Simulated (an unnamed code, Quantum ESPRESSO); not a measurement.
# Complex bands of KZnF3, cubic perovskite type, lattice constant set to 4.068 Å, part 3 of 4

Aim: how fast states decay in the gap of KZnF3, cubic perovskite type, lattice constant set to 4.068 Å.

Quantum ESPRESSO 7.5; plane-wave DFT, LDA, GBRV ultrasoft pseudopotentials; cross-check by the unnamed code with PAW datasets.

So far. Step 2 (Ground state): The run needed 10 iterations to bring the estimated error under 1e-09 Ry.

### Step 4. Complex band structure, with epsproj = 0.01

Level of this step: complex band structure by pwcond; plane-wave DFT, LDA, GBRV ultrasoft pseudopotentials (Quantum ESPRESSO).

A sensitivity test on the input.

File cbs.w.in:

```
&inputcond
  outdir = './out'
  prefixl = 'scf'
  band_file = 'cbs.w'
  ikind = 0
  ewind = 4.0
  epsproj = 0.01
  nz1 = 7
  energy0 = 7.44
  denergy = -0.24
/
4
  0.00000000 0.00000000 1.00000000
  0.50000000 0.00000000 1.00000000
  0.50000000 0.50000000 1.00000000
  0.25000000 0.00000000 1.00000000
40
```

On the command line:

```sh
> OMP_NUM_THREADS=1 mpirun -n 2 pwcond.x -in cbs.w.in > cbs.w.out
```

Output:

```text
[banner, memory and clock lines left out]
Program PWCOND v.7.5 starts
[citation notice left out]

[...]
./out/scf.save/

     IMPORTANT: XC functional enforced from input :
     Exchange-correlation= PZ
                           (   1   1   0   0   0   0   0)
     Any further DFT definition will be discarded
     Please, verify this is what you really want

     Reading collected, re-writing distributed wavefunctions

===== INPUT FILE containing the left lead =====

     GEOMETRY:

     lattice parameter (alat)  =       7.6874  a.u.
     the volume                =     454.2965 (a.u.)^3
     the cross section         =      59.0962 (a.u.)^2
     l of the unit cell        =       1.0000 (alat)
     number of atoms/cell      =            5
     number of atomic types    =            3

     crystal axes: (cart. coord. in units of alat)
               a(1) = (  1.0000  0.0000  0.0000 )
               a(2) = (  0.0000  1.0000  0.0000 )
               a(3) = (  0.0000  0.0000  1.0000 )

   Cartesian axes

     site n.     atom                  positions (alat units)
          1        K      tau(  1)=(  0.0000  0.0000  1.0000  )
          2        F      tau(  2)=(  0.5000  0.5000  1.0000  )
          3        Zn     tau(  3)=(  0.5000  0.5000  0.5000  )
          4        F      tau(  4)=(  0.5000  0.0000  0.5000  )
          5        F      tau(  5)=(  0.0000  0.5000  0.5000  )

     nr1s                      =           32
     nr2s                      =           32
     nr3s                      =           32
     nr1sx                     =           32
     nr2sx                     =           32
     nr3sx                     =           32
     nr1                       =           36
     nr2                       =           36
     nr3                       =           36
     nr1x                      =           36
     nr2x                      =           36
     nr3x                      =           36

 _______________________________
  Radii of nonlocal spheres:

     type       ibeta     ang. mom.          radius (alat units)
       K          1         0                    0.2634
       K          2         0                    0.2634
       K          3         1                    0.2634
       K          4         1                    0.2634
       K          5         2                    0.2634
       K          6         2                    0.2634
       F          1         0                    0.1837
       F          2         0                    0.1837
       F          3         1                    0.1837
       F          4         1                    0.1837
       Zn         1         0                    0.2367
       Zn         2         0                    0.2367
       Zn         3         1                    0.2367
       Zn         4         1                    0.2367
       Zn         5         2                    0.2367
       Zn         6         2                    0.2367
----- General information -----

----- Complex band structure calculation -----

     nrx                       =           32
     nry                       =           32
     nz1                       =            7

     energy0               =         7.4E+00
     denergy               =        -2.4E-01
     nenergy               =         40
     ecut2d                =         4.0E+01
     ewind                 =         4.0E+00
     epsproj               =         1.0E-02

     number of k_|| points=    4
                       cryst. coord.
        k(    1) = (   0.0000000   0.0000000), wk =   0.2500000
        k(    2) = (   0.5000000   0.0000000), wk =   0.2500000
        k(    3) = (   0.5000000   0.5000000), wk =   0.2500000
        k(    4) = (   0.2500000   0.0000000), wk =   0.2500000
----- Information about left lead -----

     nocros                   =           26
     noins                    =           34
     norb                     =           86
     norbf                    =           86
     nrz                      =           32

      iorb      type   ibeta   ang. mom.   m       position (alat)
        1        1       1        0        1   taunew(   1)=(  0.0000  0.0000  0.0000)
        2        1       2        0        1   taunew(   2)=(  0.0000  0.0000  0.0000)
[...]
86        2       4        1        3   taunew(  86)=(  0.5000  0.5000  1.0000)
 ngper, shell number =          185          28
 ngper, n2d =          185          55
---  E-Ef =    7.4400000  k =    0.0000000   0.0000000
---  ie =          1  ik =          1
 Nchannels of the left tip =            0
 Right moving states:
   k1(2pi/a)   k2(2pi/a)   E-Ef (eV)
 Left moving states:
   k1(2pi/a)   k2(2pi/a)   E-Ef (eV)

---  E-Ef =    7.2000000  k =    0.0000000   0.0000000
---  ie =          2  ik =          1
 Nchannels of the left tip =            0
 Right moving states:
   k1(2pi/a)   k2(2pi/a)   E-Ef (eV)
 Left moving states:
   k1(2pi/a)   k2(2pi/a)   E-Ef (eV)
[... further energies and points left out ...]
---  E-Ef =   -1.6800000  k =    0.2500000   0.0000000
---  ie =         39  ik =          4
 Nchannels of the left tip =            3
 Right moving states:
   k1(2pi/a)   k2(2pi/a)   E-Ef (eV)
  -0.0631686   0.0000000  -1.6800000
   0.2227814  -0.0000000  -1.6800000
   0.3175546  -0.0000000  -1.6800000
 Left moving states:
   k1(2pi/a)   k2(2pi/a)   E-Ef (eV)
   0.0631686   0.0000000  -1.6800000
  -0.2227814  -0.0000000  -1.6800000
  -0.3175547  -0.0000000  -1.6800000

---  E-Ef =   -1.9200000  k =    0.2500000   0.0000000
---  ie =         40  ik =          4
 Nchannels of the left tip =            3
 Right moving states:
   k1(2pi/a)   k2(2pi/a)   E-Ef (eV)
  -0.0593773   0.0000000  -1.9200000
  -0.2642942   0.0000000  -1.9200000
   0.3684456   0.0000000  -1.9200000
 Left moving states:
   k1(2pi/a)   k2(2pi/a)   E-Ef (eV)
   0.0593773   0.0000000  -1.9200000
   0.2642944   0.0000000  -1.9200000
  -0.3684459  -0.0000000  -1.9200000

[...]
```

The changed values were drawn from a wide range, not chosen for quality; the comparison shows what they did here together.

Beside the run it was changed from:

| quantity | this run | unchanged run | difference |
| --- | --- | --- | --- |
| peak of the smallest κ at the zone centre (Å⁻¹) | 0.48 | 0.473 | 0.0070 |

At one or more of the first three k points this run gives no bounded stop band to compare.

The physical values in this table move by up to 1.5 %.

### Step 5. Complex bands with pwcond.x, with nenergy = 0

One more run, with a changed input.

File cbs.bad.in:

```
&inputcond
  outdir = './out'
  prefixl = 'scf'
  band_file = 'cbs.bad'
  ikind = 0
  ewind = 4.0
  epsproj = 1e-05
  nz1 = 7
  energy0 = 7.44
  denergy = -0.24
/
4
  0.00000000 0.00000000 1.00000000
  0.50000000 0.00000000 1.00000000
  0.50000000 0.50000000 1.00000000
  0.25000000 0.00000000 1.00000000
0
```

On the command line:

```sh
> OMP_NUM_THREADS=1 mpirun -n 2 pwcond.x -in cbs.bad.in > cbs.bad.out
```

Output:

```text
[banner, memory and clock lines left out]
Program PWCOND v.7.5 starts
[citation notice left out]

[...]
./out/scf.save/

     IMPORTANT: XC functional enforced from input :
     Exchange-correlation= PZ
                           (   1   1   0   0   0   0   0)
     Any further DFT definition will be discarded
     Please, verify this is what you really want

     Reading collected, re-writing distributed wavefunctions

===== INPUT FILE containing the left lead =====

     GEOMETRY:

     lattice parameter (alat)  =       7.6874  a.u.
     the volume                =     454.2965 (a.u.)^3
     the cross section         =      59.0962 (a.u.)^2
     l of the unit cell        =       1.0000 (alat)
     number of atoms/cell      =            5
     number of atomic types    =            3

     crystal axes: (cart. coord. in units of alat)
               a(1) = (  1.0000  0.0000  0.0000 )
               a(2) = (  0.0000  1.0000  0.0000 )
               a(3) = (  0.0000  0.0000  1.0000 )

   Cartesian axes

     site n.     atom                  positions (alat units)
          1        K      tau(  1)=(  0.0000  0.0000  1.0000  )
          2        F      tau(  2)=(  0.5000  0.5000  1.0000  )
          3        Zn     tau(  3)=(  0.5000  0.5000  0.5000  )
          4        F      tau(  4)=(  0.5000  0.0000  0.5000  )
          5        F      tau(  5)=(  0.0000  0.5000  0.5000  )

     nr1s                      =           32
     nr2s                      =           32
     nr3s                      =           32
     nr1sx                     =           32
     nr2sx                     =           32
     nr3sx                     =           32
     nr1                       =           36
     nr2                       =           36
     nr3                       =           36
     nr1x                      =           36
     nr2x                      =           36
     nr3x                      =           36

 _______________________________
  Radii of nonlocal spheres:

     type       ibeta     ang. mom.          radius (alat units)
       K          1         0                    0.2634
       K          2         0                    0.2634
       K          3         1                    0.2634
       K          4         1                    0.2634
       K          5         2                    0.2634
       K          6         2                    0.2634
       F          1         0                    0.1837
       F          2         0                    0.1837
       F          3         1                    0.1837
       F          4         1                    0.1837
       Zn         1         0                    0.2367
       Zn         2         0                    0.2367
       Zn         3         1                    0.2367
       Zn         4         1                    0.2367
       Zn         5         2                    0.2367
       Zn         6         2                    0.2367
----- General information -----

----- Complex band structure calculation -----

     nrx                       =           32
     nry                       =           32
     nz1                       =            7

     energy0               =         7.4E+00
     denergy               =        -2.4E-01
     nenergy               =          0
     ecut2d                =         4.0E+01
     ewind                 =         4.0E+00
     epsproj               =         1.0E-05

     number of k_|| points=    4
                       cryst. coord.
        k(    1) = (   0.0000000   0.0000000), wk =   0.2500000
        k(    2) = (   0.5000000   0.0000000), wk =   0.2500000
        k(    3) = (   0.5000000   0.5000000), wk =   0.2500000
        k(    4) = (   0.2500000   0.0000000), wk =   0.2500000
----- Information about left lead -----

     nocros                   =           26
     noins                    =           34
     norb                     =           86
     norbf                    =           86
     nrz                      =           32

      iorb      type   ibeta   ang. mom.   m       position (alat)
        1        1       1        0        1   taunew(   1)=(  0.0000  0.0000  0.0000)
        2        1       2        0        1   taunew(   2)=(  0.0000  0.0000  0.0000)
[...]
86        2       4        1        3   taunew(  86)=(  0.5000  0.5000  1.0000)
 ngper, shell number =          185          28
 ngper, n2d =          185         119
 ngper, shell number =          188          41
 ngper, n2d =          188         122
 ngper, shell number =          188          23
 ngper, n2d =          188         120
 ngper, shell number =          187          75
 ngper, n2d =          187         121

[...]
```

The run finished, but its numbers are not taken as the system's. The fault: no energies.

[end of part 3 of 4]

[Logs are printed without paths, hosts, clocks, repeated set-up lines and the standing remarks that a program may print on its own settings, such as how far it seeks lower states.]

[Hosts, paths, dates, database ids (printed as entryN), source tags and the programs' standing remarks are cut or masked in the printed files.]

[Maps of the electrostatic potential energy from the unnamed code leave out the sawtooth potential of an applied field or a dipole correction, so their vacuum need not be flat; planar profiles and work functions include it.]
